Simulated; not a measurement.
# From LDA to G0W0: WSSe/WSSe (multilayer of trigonal-prismatic sheets), part 2 of 2

Aim: the quasiparticle gap of WSSe/WSSe (multilayer of trigonal-prismatic sheets), starting from LDA.

LDA, then G0W0 on it, plane waves, PAW. Known limits of the many-body steps: finite bands, screening cutoff and k mesh; no spin-orbit coupling in G0W0; screening cutoff under 40 eV in some runs.

So far. Step 2 (Relaxing the structure): The program's warnings for this run: band table not solved further. Step 3 (Bands along the symmetry lines): Over mesh and path the gap is 1.039 eV, from k = Γ to k = (0.167, 0.167, 0.000). The least direct gap found is 1.287 eV, at k = (0.333, 0.333, 0.000). On the 9×9×1 mesh alone the same run gives 1.128 eV, so that mesh misses an edge of LDA: 1.128 − 1.039 = +0.089 eV. The program's warnings for this run: xc potential rough in thin density.

## Step 4: The quasiparticle correction

G0W0 replaces the xc potential by a self-energy built once from the orbitals of the start. Levels are corrected in the window of bands that the input names, at points of the mesh.

This step: G0W0 on LDA, plane waves, PAW; PAW set soft_1.

File input.yaml:

```yaml
crystal:
  lattice:
    - [3.1864579694, 0.0, 0.0]
    - [-1.5932289847, 2.7595535496, 0.0]
    - [0.0, 0.0, 42.1]
  atoms:
    - { symbol: W, position: [0.3333333333, 0.6666666667, 0.4279792488] }
    - { symbol: S, position: [0.6666666667, 0.3333333333, 0.4643097238] }
    - { symbol: Se, position: [0.6666666667, 0.3333333333, 0.3876517876] }
    - { symbol: W, position: [0.6666666667, 0.3333333333, 0.576093483] }
    - { symbol: S, position: [0.3333333333, 0.6666666667, 0.6123482124] }
    - { symbol: Se, position: [0.3333333333, 0.6666666667, 0.535689296] }
  periodic: [true, true, false]
kpoints:
  mp_grid: { grid: [9, 9, 1] }
hamiltonian:
  xc: lda
  pseudopotentials: { kind: paw, paw: { folder: soft_1 }, xc_functional: pbe }
scf:
  occupations: { method: fixed }
  convergence: { dr2_threshold: 1.0e-10 }
gw:
  n_empty_bands: 492
  ecut_chi: 70.0
  qp_bands: [v2, c2]
  qp_kpoints: band_edges
  screening: { model: contour_deformation }
```

The run is started by

```
dft run input.yaml --threads 3 --pin off --max-ram 92160MiB --backend cuda --events-out ev --progress --plain --runs-dir out --devices 1 --max-vram 13GiB
```

Numbers of over 12 decimals in the logs are rounded to 6 here.

Output:

```text
GPUs: using 1 of 1 available (devices: 1).
[...]
GPU FFT provider: cuFFT
GPU libraries: cuBLAS 13.8.2, cuFFT 12.4.0, cuSOLVER 12.3.4
Crystal: 6 atoms, lattice volume = 370.194 Å³
Basis set: ecut = 420 eV, 7281 PW (Γ)
Bands: 44, of which v1, the nominal top of the filled ones, is band 36 counted from 1 (35 counted from 0)
Symmetry: 6 space group operations
[...]
k-points: 12 of 81 (time reversal used)
[...]
GPU buffer pool allocated for 165888 grid points (all kernels)
[...]
SCF iter   1: F=—  HF=-32772.266808 eV  |F-HF|=—  |Δ(HF+E_count)|=         —  Δρ=2.13e-2  dr2=3.01e0  ethr=3.10e-3  ⟨swp⟩=7.1  Hψ=2648  notcnv=0  defer=64
[...]
SCF iter  18: F=-32771.400274 eV  HF=-32771.400274 eV  |F-HF|=3.64e-11  |Δ(HF+E_count)|=  1.31e-10  Δρ=4.07e-8  dr2=1.97e-11  ethr=1.00e-12  ⟨swp⟩=18.7  Hψ=2702  notcnv=0
SCF 1 converged in 18 iterations: F = -32771.400274 eV  dr2 = 1.97e-11
[...]
the band table was solved once the SCF had ended and its energy, with any forces and stress, was formed, with the checks that follow a solve (3035 applications of the Hamiltonian). They found nothing against the state; the energy, forces and stress were not computed again (output.eigenvalues in the input reference)
[...]
G₀W₀ screening: q 1/12
[... further progress lines ...]
[...]
SCF converged after 18 iterations
Free energy (F): -32771.400274 eV
[...]
Internal energy: -32771.400274 eV  (E = F + TS)
E sigma→0 (E₀):  -32771.400274 eV
Fermi energy:    -5.250675 eV
[...]
--- Band table (eV; the first three rows and the last of 12) ---
  k-point 0: bands = [... 32 lower, -6.5849, -6.5849, -5.9524, -5.2507, -2.9025, -2.9025, -2.5993 (-2.5993°), -2.5993 (-2.5993°), ... 4 higher]
  k-point 1: bands = [... 32 lower, -6.8498, -6.6952, -5.9602, -5.4786, -3.2866, -3.0348, -2.8983, -2.5861, ... 4 higher]
  k-point 2: bands = [... 32 lower, -7.0091, -6.9796, -6.5741, -6.0572, -3.8936, -3.2729, -3.2395, -2.6696, ... 4 higher]
  k-point 11: bands = [... 32 lower, -8.2182, -7.7002, -5.9967, -5.3876, -4.1001, -3.4912, -3.0774, -2.1639, ... 4 higher]
  ° read free of the cell's end (the report's vacuum.weakly_bound_levels)
--- G₀W₀: contour deformation, 7 samples at zero and on the imaginary axis and 2 off it, 81 q-points, 492 empty bands' worth ---
  eigenvalues of the whole cell's RPA ε∞ on this k-mesh (on a slab, of 1 + 4πα/V) = 1.2507, 5.0604, 5.0604; static W/v taken at q = 0 is 0.369260
  bands read: the sum over 528 bands ends inside a degenerate multiplet in 1 slot, whose members it reads at an even weight; the widest, k=0: bands 528 to 529 (counted from 1) at 1/2 each
  gw.qp_kpoints: band_edges: 11 of 12 stored k-points solved, in 1 pass; an edge of the gap read off the rows below is read off those points alone
    valence top: of the k-points left out ik 8 came nearest to being solved in a further pass, in band 36 (counted from 1, as in the quasiparticle table): it holds the edge there only if its correction is more favourable than any solved in that band by at least 0.547 eV; those differ by 0.238 eV
    conduction bottom: of the k-points left out ik 8 came nearest to being solved in a further pass, in band 37 (counted from 1, as in the quasiparticle table): it holds the edge there only if its correction is more favourable than any solved in that band by at least 0.841 eV; those differ by 0.188 eV
    ik  band        ε_KS         Σx   Σc(E_QP)       V_xc       Z   E_QP_lin       E_QP  E_QP is
     0    35     -5.9524   -18.1979     1.1257   -17.1044  0.7457    -5.9201    -5.9201  root
     0    36     -5.2507   -18.9253     0.7038   -18.3711  0.7493    -5.1014    -5.1011  root
     0    37     -2.9025   -13.8675    -3.9806   -18.6677  0.7456    -2.0656    -2.0830  root
     0    38     -2.9025   -13.8675    -3.9806   -18.6677  0.7456    -2.0656    -2.0830  root
     1    35     -5.9602   -18.5981     1.2792   -17.3411  0.7479    -5.9380    -5.9380  root
     1    36     -5.4786   -18.9265     0.8548   -18.2052  0.7465    -5.3454    -5.3451  root
     1    37     -3.2866   -13.3199    -3.7199   -17.8298  0.7519    -2.4800    -2.4966  root
     1    38     -3.0348   -13.8925    -4.0155   -18.7339  0.7486    -2.1919    -2.2088  root
     2    35     -6.5741   -18.8187     1.4255   -17.4291  0.7445    -6.5382    -6.5382  root
     2    36     -6.0572   -18.8922     1.2556   -17.7161  0.7385    -5.9778    -5.9776  root
     2    37     -3.8936   -13.0691    -3.6069   -17.4191  0.7566    -3.1387    -3.1507  root
     2    38     -3.2729   -14.4554    -3.7935   -19.0381  0.7423    -2.4667    -2.4837  root
     3    35     -6.5743   -19.3717     1.8118   -17.5560  0.7466    -6.5781    -6.5781  root
     3    36     -6.5526   -18.5835     1.4815   -17.1405  0.7336    -6.5142    -6.5141  root
     3    37     -3.6601   -13.5383    -3.8899   -18.1970  0.7498    -2.8768    -2.8913  root
     3    38     -3.3844   -15.3949    -4.0459   -20.2918  0.7398    -2.5136    -2.5334  root
     4    35     -6.3634   -18.1212     1.4907   -16.5912  0.7433    -6.4028    -6.4028  root
     4    36     -6.2852   -18.8481     1.8211   -16.9721  0.7526    -6.3402    -6.3401  root
     4    37     -3.1807   -16.5162    -4.4270   -21.8592  0.7318    -2.2390    -2.2647  root
     4    38     -3.0452   -14.0853    -4.3389   -19.2236  0.7361    -2.2257    -2.2459  root
     5    35     -6.2530   -18.9131     1.4330   -17.5023  0.7494    -6.2308    -6.2308  root
     5    36     -5.8221   -18.9956     1.1879   -17.8934  0.7408    -5.7366    -5.7364  root
     5    37     -3.8532   -13.1702    -3.5426   -17.4648  0.7566    -3.0890    -3.1012  root
     5    38     -3.3421   -13.7167    -3.8631   -18.4120  0.7569    -2.4945    -2.5099  root
     6    35     -6.7239   -19.2607     1.5028   -17.8118  0.7432    -6.6702    -6.6701  root
     6    36     -6.1320   -19.3076     1.3871   -18.0010  0.7398    -6.0516    -6.0515  root
     6    37     -4.1221   -13.2963    -3.5165   -17.5477  0.7573    -3.3764    -3.3873  root
     6    38     -3.4354   -13.6541    -3.7307   -18.1695  0.7550    -2.6372    -2.6508  root
     7    35     -6.6391   -18.8975     1.3068   -17.6539  0.7469    -6.5760    -6.5759  root
     7    36     -6.0315   -18.8609     1.2936   -17.6316  0.7456    -5.9673    -5.9672  root
     7    37     -3.6813   -14.0596    -3.8393   -18.6778  0.7496    -2.8879    -2.9023  root
     7    38     -3.0215   -14.4132    -4.0196   -19.2466  0.7451    -2.1906    -2.2077  root
     9    35     -6.6318   -19.1494     1.1900   -18.0752  0.7435    -6.5161    -6.5159  root
     9    36     -6.0326   -19.0881     1.1575   -18.0518  0.7423    -5.9117    -5.9114  root
     9    37     -3.9791   -13.4857    -3.5502   -17.7637  0.7563    -3.2403    -3.2513  root
     9    38     -3.3098   -13.5437    -3.7740   -18.0932  0.7552    -2.5206    -2.5344  root
    10    35     -6.3239   -18.6004     0.8068   -17.9307  0.7480    -6.1872    -6.1869  root
    10    36     -5.7114   -18.6009     0.7856   -17.9591  0.7479    -5.5678    -5.5675  root
    10    37     -3.6713   -15.4613    -3.8111   -20.0920  0.7440    -2.8353    -2.8517  root
    10    38     -3.1097   -14.7920    -3.8505   -19.4541  0.7473    -2.2823    -2.2981  root
    11    35     -5.9967   -18.5786     0.4978   -18.2555  0.7505    -5.8225    -5.8221  root
    11    36     -5.3876   -18.5652     0.4714   -18.2769  0.7507    -5.2049    -5.2045  root
    11    37     -4.1001   -15.7714    -3.6162   -20.2311  0.7491    -3.2418    -3.2566  root
    11    38     -3.4912   -15.7644    -3.6199   -20.2332  0.7484    -2.6275    -2.6423  root
```

Run time: 76 s. Hardware: 1 × NVIDIA H100 80GB HBM3 (shared by 6 runs) with 3 threads of AMD EPYC 7R13 (Zen 3), shared host; peak memory 2.6 GiB; 2.2 min of CPU time.

This step gave:

```
bands summed                                    : 528
plane waves in the screening matrix             : 489
q-points in the mesh                            : 81
G0W0 gap over the corrected points              : 1.714 eV
k of the valence top                            : 0, 0, 0
k of the conduction bottom                      : 0.1111, 0.2222, 0
starting gap on the mesh                        : 1.129 eV
Z at the valence top                            : 0.7493
Z at the conduction bottom                      : 0.7573
least direct G0W0 gap over the corrected points : 1.948 eV
```

Over 11 of 12 irreducible mesh points the G0W0 gap is 1.714 eV, from k = Γ to k = (0.111, 0.222, 0.000). The LDA gap of this run on the mesh is 1.129 eV. The two states that bound the G0W0 gap lie that far apart at the start, so the correction of the gap is 1.714 − 1.129 = +0.585 eV.

Labels follow the order of the start: v1 is the top filled band, c1 the lowest empty one; levels that stay degenerate share a row, the window can cut a multiplet, doubted levels are not marked in this list, bands outside the window were not corrected, and the list may be a part of the corrected levels. Levels before and after the correction, in eV, zero at the valence-band top of each column:

```tsv
	conduction bottom	valence top
Kohn-Sham	1.13	0.00
G0W0	1.71	0.00
```

```tsv
	level	occupation	energy (eV)
Kohn-Sham	Γ v2	2	-0.702
Kohn-Sham	Γ v1	2	0.000
Kohn-Sham	Γ c1-c2	0	2.348
Kohn-Sham	(0.111 0.222 0) v2	2	-1.473
Kohn-Sham	(0.111 0.222 0) v1	2	-0.881
Kohn-Sham	(0.111 0.222 0) c1	0	1.129
Kohn-Sham	(0.111 0.222 0) c2	0	1.815
G0W0	Γ v2	2	-0.819
G0W0	Γ v1	2	0.000
G0W0	Γ c1-c2	0	3.018
G0W0	(0.111 0.222 0) v2	2	-1.569
G0W0	(0.111 0.222 0) v1	2	-0.950
G0W0	(0.111 0.222 0) c1	0	1.714
G0W0	(0.111 0.222 0) c2	0	2.450
```

The parts of the quasiparticle energy for the two states that bound the G0W0 gap, in eV on the run's own scale (QP = start + Σx + Σc − Vxc, with Σc at the quasiparticle energy):

```tsv
edge	k	band	start	Σx	Σc	Vxc	Z	QP
valence top	Γ	36	−5.251	−18.925	0.704	−18.371	0.749	−5.101
conduction bottom	(0.111, 0.222, 0.000)	37	−4.122	−13.296	−3.517	−17.548	0.757	−3.387
```

## Step 5: Spin-orbit coupling in LDA

This run has two-component orbitals with spin-orbit coupling.

This step: DFT, LDA with spin-orbit coupling, plane waves, PAW; PAW set soft_1.

Edit input.yaml of step 4 so:

```diff
@@ -15,13 +15,21 @@
   mp_grid: { grid: [9, 9, 1] }
+  band_path:
+    path:
+      - [0.0, 0.0, 0.0]
+      - [0.5, 0.0, 0.0]
+      - [0.3333333333, 0.3333333333, 0.0]
+      - [0.1666666667, 0.1666666667, 0.0]
+    npoints: 1
 hamiltonian:
   xc: lda
-  pseudopotentials: { kind: paw, paw: { folder: soft_1 }, xc_functional: pbe }
+  pseudopotentials: { kind: paw_fr, paw: { folder: soft_1 }, xc_functional: pbe }
 scf:
-  occupations: { method: fixed }
-  convergence: { dr2_threshold: 1.0e-10 }
-gw:
-  n_empty_bands: 492
-  ecut_chi: 70.0
-  qp_bands: [v2, c2]
-  qp_kpoints: band_edges
-  screening: { model: contour_deformation }
+  occupations: { method: fermi_dirac, width: 0.02 }
+  n_extra_bands: 12
+magnetization:
+  noncollinear: true
+  spin_orbit: true
+output:
+  eigenvalues: true
+  forces: true
+  stress: true
```

Output:

```text
[...]
GPUs: using 1 of 1 available (devices: 1).
[...]
non-collinear run that drives no moment, with spin-orbit: no starting moment large enough to seed its density (crystal.atoms[].spin), no starting occupations that ask for one, no magnetisation constraint and no magnetic field, so the semilocal B_xc is pinned to zero
[...]
GPU FFT provider: cuFFT
GPU libraries: cuBLAS 13.8.2, cuFFT 12.4.0, cuSOLVER 12.3.4
Crystal: 6 atoms, lattice volume = 370.194 Å³
Basis set: ecut = 420 eV, 7281 PW (Γ)
Bands: 84, of which v1, the nominal top of the filled ones, is band 72 counted from 1 (71 counted from 0)
Symmetry: 6 space group operations + 6 with time reversal
[...]
k-points: 12 of 81 (time reversal used)
Projection manifold: j_resolved (fully-relativistic pseudo-atomic orbitals)
[...]
GPU buffer pool allocated for 165888 grid points (all kernels)
[...]
SCF iter   1: F=—  HF=-32819.900057 eV  |F-HF|=—  |Δ(HF+E_count)|=         —  Δρ=2.19e-2  dr2=3.05e0  dr2_m=0.00e0 (ungated)  ethr=3.10e-3  |M|=0.00e0 ∫|m|=0.00e0 μB  |m|>n=0.0e0 m-floor=0.0e0 τ_xc=0.0e0  β_m=0.30  ⟨swp⟩=12.3  Hψ=6849  notcnv=0
[...]
spin=Noncollinear: Resta preconditioning applied to the charge; magnetization (m_x, m_y, m_z) channels mix plain (no charge-response kernel on spin).
[...]
site 0: m = (+0.0000, +0.0000, +0.0000) μB, |m| = 0.0000 μB  (R = 0.99 Å)
  site 1: m = (+0.0000, +0.0000, +0.0000) μB, |m| = 0.0000 μB  (R = 0.99 Å)
  site 2: m = (+0.0000, +0.0000, +0.0000) μB, |m| = 0.0000 μB  (R = 1.03 Å)
  site 3: m = (+0.0000, +0.0000, +0.0000) μB, |m| = 0.0000 μB  (R = 0.99 Å)
  site 4: m = (+0.0000, +0.0000, +0.0000) μB, |m| = 0.0000 μB  (R = 0.99 Å)
  site 5: m = (+0.0000, +0.0000, +0.0000) μB, |m| = 0.0000 μB  (R = 1.03 Å)
Free energy (F): -32818.996867 eV
[...]
Internal energy: -32818.996867 eV  (E = F + TS)
E sigma→0 (E₀):  -32818.996867 eV
Fermi energy:    -4.707507 eV
[...]
--- Forces (eV/Å), atoms counted from 1 ---
  atom   1  W      0.00000000     0.00000000     0.00661472
  atom   2  S      0.00000000    -0.00000000     0.00452802
  atom   3  Se    -0.00000000    -0.00000000    -0.00959718
  atom   4  W     -0.00000000    -0.00000000     0.00756495
  atom   5  S      0.00000000     0.00000000     0.00264807
  atom   6  Se     0.00000000     0.00000000    -0.01177487
  max |Σ_I F_I| component: 1.63e-5 eV/Å
--- 2D stress c σ (N/m, compression-positive) ---
       -0.042933       0.000000       0.000000
       -0.000000      -0.042933       0.000000
        0.000000       0.000000       0.000000
  P = ½ c Tr σ = -0.0429 N/m
--- Band table (eV; the first three rows and the last of 12) ---
  k-point 0: bands = [... 68 lower, -5.9205, -5.9205, -5.2036, -5.2036, -2.9825, -2.9825, -2.8795, -2.8795, ... 8 higher]
  k-point 1: bands = [... 68 lower, -5.9721, -5.9251, -5.4521, -5.4273, -3.3474, -3.2871, -3.0838, -2.9835, ... 8 higher]
  k-point 2: bands = [... 68 lower, -6.5565, -6.5354, -6.0457, -6.0103, -3.9827, -3.8140, -3.3011, -3.2993, ... 8 higher]
  k-point 11: bands = [... 68 lower, -6.1973, -5.7857, -5.5725, -5.1669, -4.1459, -4.1030, -3.5428, -3.4938, ... 8 higher]
  ° read free of the cell's end (the report's vacuum.weakly_bound_levels)
[key lines of the parts left out:]
SCF converged after 12 iterations
Magnetization: |M| = 0.0000 μB,  M = (+0.0000, +0.0000, +0.0000) μB
```

Run time: 10 s. Hardware: 1 × NVIDIA H100 80GB HBM3 (shared by 6 runs) with 3 threads; peak memory 1.1 GiB.

This step gave:

```
gap                             : 0.8696 eV
valence top at                  : K
conduction bottom at            : k = (0.167, 0.167, 0.000)
least direct gap                : 1.021 eV
cell height                     : 42.1 Å
thickness between outer atoms   : 9.460 Å
ionisation potential (top face) : 5.824 eV
electron affinity (top face)    : 4.954 eV
```

Over mesh and listed points the gap is 0.870 eV, from k = (0.333, 0.333, 0.000) to k = (0.167, 0.167, 0.000). The least direct gap found is 1.021 eV, at k = (0.333, 0.333, 0.000). On the 9×9×1 mesh alone the same run gives 0.952 eV, so that mesh misses an edge of LDA+SOC: 0.952 − 0.870 = +0.082 eV. LDA+SOC against LDA: 0.870 − 1.039 = −0.169 eV. Mesh, set of files and cutoff are the same, but the valence top lies at another k point, so this need not be the shift of one pair of states. The spin-orbit run sees mesh and listed points alone, so its gap is an upper bound: the coupling can move an edge off these points, the more so as this crystal has no centre of inversion, and the change over the zone, its sign included where it is small, is not known.

## Step 6: Side by side

Each gap is the least one over the points named; times are wall times on shared hosts, not benchmarks. A G0W0 time includes the run's own self-consistent start. Runs with listed points see these and the mesh alone, so an edge that moves elsewhere is missed. Rows marked * are further runs, not shown as steps, whose inputs differ from the G0W0 step on the same start in the columns given; solver thresholds can differ too.

```tsv
level	mesh	files, cutoff	bands summed, screening	points	gap (eV)	valence top	conduction bottom	least direct gap (eV)	time
LDA	9×9×1	soft_1 PAW, 420 eV	-	mesh and path	1.039	Γ	(0.167, 0.167, 0.000)	1.287	7.5 s
LDA+SOC	9×9×1	soft_1 PAW, 420 eV	-	mesh and listed points	0.870	(0.333, 0.333, 0.000)	(0.167, 0.167, 0.000)	1.021	10 s
G0W0@LDA*	9×9×1	soft_1 PAW, 420 eV	232, 38 eV	11 of 12 irreducible mesh points	1.669	Γ	(0.111, 0.222, 0.000)	1.971	38 s
G0W0@LDA	9×9×1	soft_1 PAW, 420 eV	528, 70 eV	11 of 12 irreducible mesh points	1.714	Γ	(0.111, 0.222, 0.000)	1.948	76 s
```

## Step 7: Outcome

```
LDA gap over mesh and path                         : 1.039 eV, from k = Γ to k = (0.167, 0.167, 0.000)
G0W0@LDA gap over 11 of 12 irreducible mesh points : 1.714 eV, from k = Γ to k = (0.111, 0.222, 0.000)
LDA+SOC gap over mesh and listed points            : 0.870 eV
GW settings                                        : 9×9×1 mesh, 492 empty bands, screening to 70 eV, PAW set soft_1 files
known limits                                       : finite bands, screening cutoff and k mesh; no spin-orbit coupling in G0W0; screening cutoff under 40 eV in some runs
```

In words: Over 11 of 12 irreducible mesh points the G0W0 gap is 1.714 eV, from k = Γ to k = (0.111, 0.222, 0.000). The LDA gap of this run on the mesh is 1.129 eV. The two states that bound the G0W0 gap lie that far apart at the start, so the correction of the gap is 1.714 − 1.129 = +0.585 eV. The valence state moves by −5.101 − (−5.251) = +0.150 eV and the conduction state by −3.387 − (−4.122) = +0.735 eV, on the run's own scale; with 232 bands the edge states move by +0.485 and +1.025 eV, so the split between the edges depends on the bands and cutoff. Over mesh and path, LDA puts the conduction bottom at k = (0.167, 0.167, 0.000), where no G0W0 correction was computed. The G0W0 gap over the whole zone is therefore not known from this run; at its settings it can only be equal to or under the 1.714 eV found, and no correction is carried over from another point. For the start itself the gap is 1.039 eV over mesh and path and 1.129 eV on the mesh of the G0W0 run. From 232 bands and 38 eV to 528 bands and 70 eV the gap moves by 1.714 − 1.669 = +0.045 eV; bands and screening cutoff rise together, so their parts are not told apart. Two runs can't test a law of convergence, so the limit is not known. LDA+SOC against LDA: 0.870 − 1.039 = −0.169 eV. Mesh, set of files and cutoff are the same, but the valence top lies at another k point, so this need not be the shift of one pair of states. The spin-orbit run sees mesh and listed points alone, so its gap is an upper bound: the coupling can move an edge off these points, the more so as this crystal has no centre of inversion, and the change over the zone, its sign included where it is small, is not known. What spin-orbit coupling does to the G0W0 levels was not computed, so no sum with the G0W0 gap is formed. The G0W0 runs are scalar-relativistic. No pair of G0W0 runs that differ in the mesh alone is shown (9×9×1 is a supercell whose nearest images lie 29 Å apart), so the error from the mesh is not known here. G0W0 is shown with one set of atomic data (soft_1 PAW), so the error from the files is not known here. A screening cutoff under 40 eV is crude: G0W0@LDA with 232 bands at 38 eV.

[Paths, hosts, dates, memory and timing lines, banners, echoed tables and standing remarks are left out of the program output.]

[Logs are printed without paths, hosts, clocks, repeated set-up lines and the standing remarks that a program may print on its own settings, such as how far it seeks lower states.]

[Runs of the session that timed out or met a known fault of the program may be left out.]

[Cells called generated may have been cut or substituted from an entry of the Crystallography Open Database or the Materials Project.]

[Hosts, paths, dates, database ids (printed as entryN), source tags and the programs' standing remarks are cut or masked in the printed files.]
